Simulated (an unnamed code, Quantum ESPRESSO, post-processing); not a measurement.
Records of electronic-structure calculations.

### 2 layers of Mo in Pb(111), on the host's sites: ballistic transmission

The cell holds 15 atoms: 13 Pb and 2 Mo. Its edges and angles: a = 3.557 Å, b = 3.557 Å, c = 40.633 Å, α = 90.0°, β = 90.0°, γ = 60.0°. It derives from Pb. Regions: left lead, 6 atoms (6 Pb); channel, 3 atoms (2 Mo and 1 Pb); right lead, 6 atoms (6 Pb). The structure is stacked along c, and the current runs across the ab planes.

- method: plane-wave DFT, PBE, GBRV ultrasoft pseudopotentials (and 3 further levels or steps)
- program: Quantum ESPRESSO 7.5, the unnamed code and post-processing
- settings of one run: cutoff 40 Ry, smearing, Marzari-Vanderbilt smearing, smearing width 0.01 Ry, SCF threshold 1.00e-7 Ry, gbrv-pbe-1.5 potentials, 8×8×1 k-mesh, mpi ranks 4, pools 4, omp threads 1, 2 layers
- notes: the unnamed code finds a step of 65 meV across the lead’s period inside the junction cell: the lead is too short to be bulk-like, which bears on both codes. The mean rests on 19 distinct points, the heaviest weighing 0.08, and the mesh was not tested, so even the second digit is unsure. The geometry is as built, not relaxed, and the leads are short. Spin-orbit coupling is left out; depending on the atoms that carry the levels of interest, it can split and shift them by tenths of an eV to an eV or more.
- conductance from T at the Fermi level, a cell (G₀ = 2e²/h): 0.694 G₀
- conductance per area: 491 S/μm²
- lead channels per spin: 1.34
- the same conductance by the unnamed code: 0.692 G₀

The junction conducts 0.694 G₀ a cell at the Fermi level (PBE, GBRV ultrasoft). At the Fermi level the junction passes 52 % of what the leads offer.

Wall times in the study that this comes from, which may hold more runs than are used here (PBE, Mo2Pb13, 15 atoms), on shared hosts:

| program | run | k-mesh | cutoff | hardware | wall time |
| --- | --- | --- | --- | --- | --- |
| unnamed code | SCF and transmission | 8×8×1 | 420 eV | 4 threads of Arm Neoverse V2 | 27 s |

Each time is that of one step. Some steps read the files of earlier runs, which need not all be listed here.

[Hosts, paths, dates, database ids (printed as entryN), source tags and the programs' standing remarks are cut or masked in the printed files.]

[Maps of the electrostatic potential energy from the unnamed code leave out the sawtooth potential of an applied field or a dipole correction, so their vacuum need not be flat; planar profiles and work functions include it.]
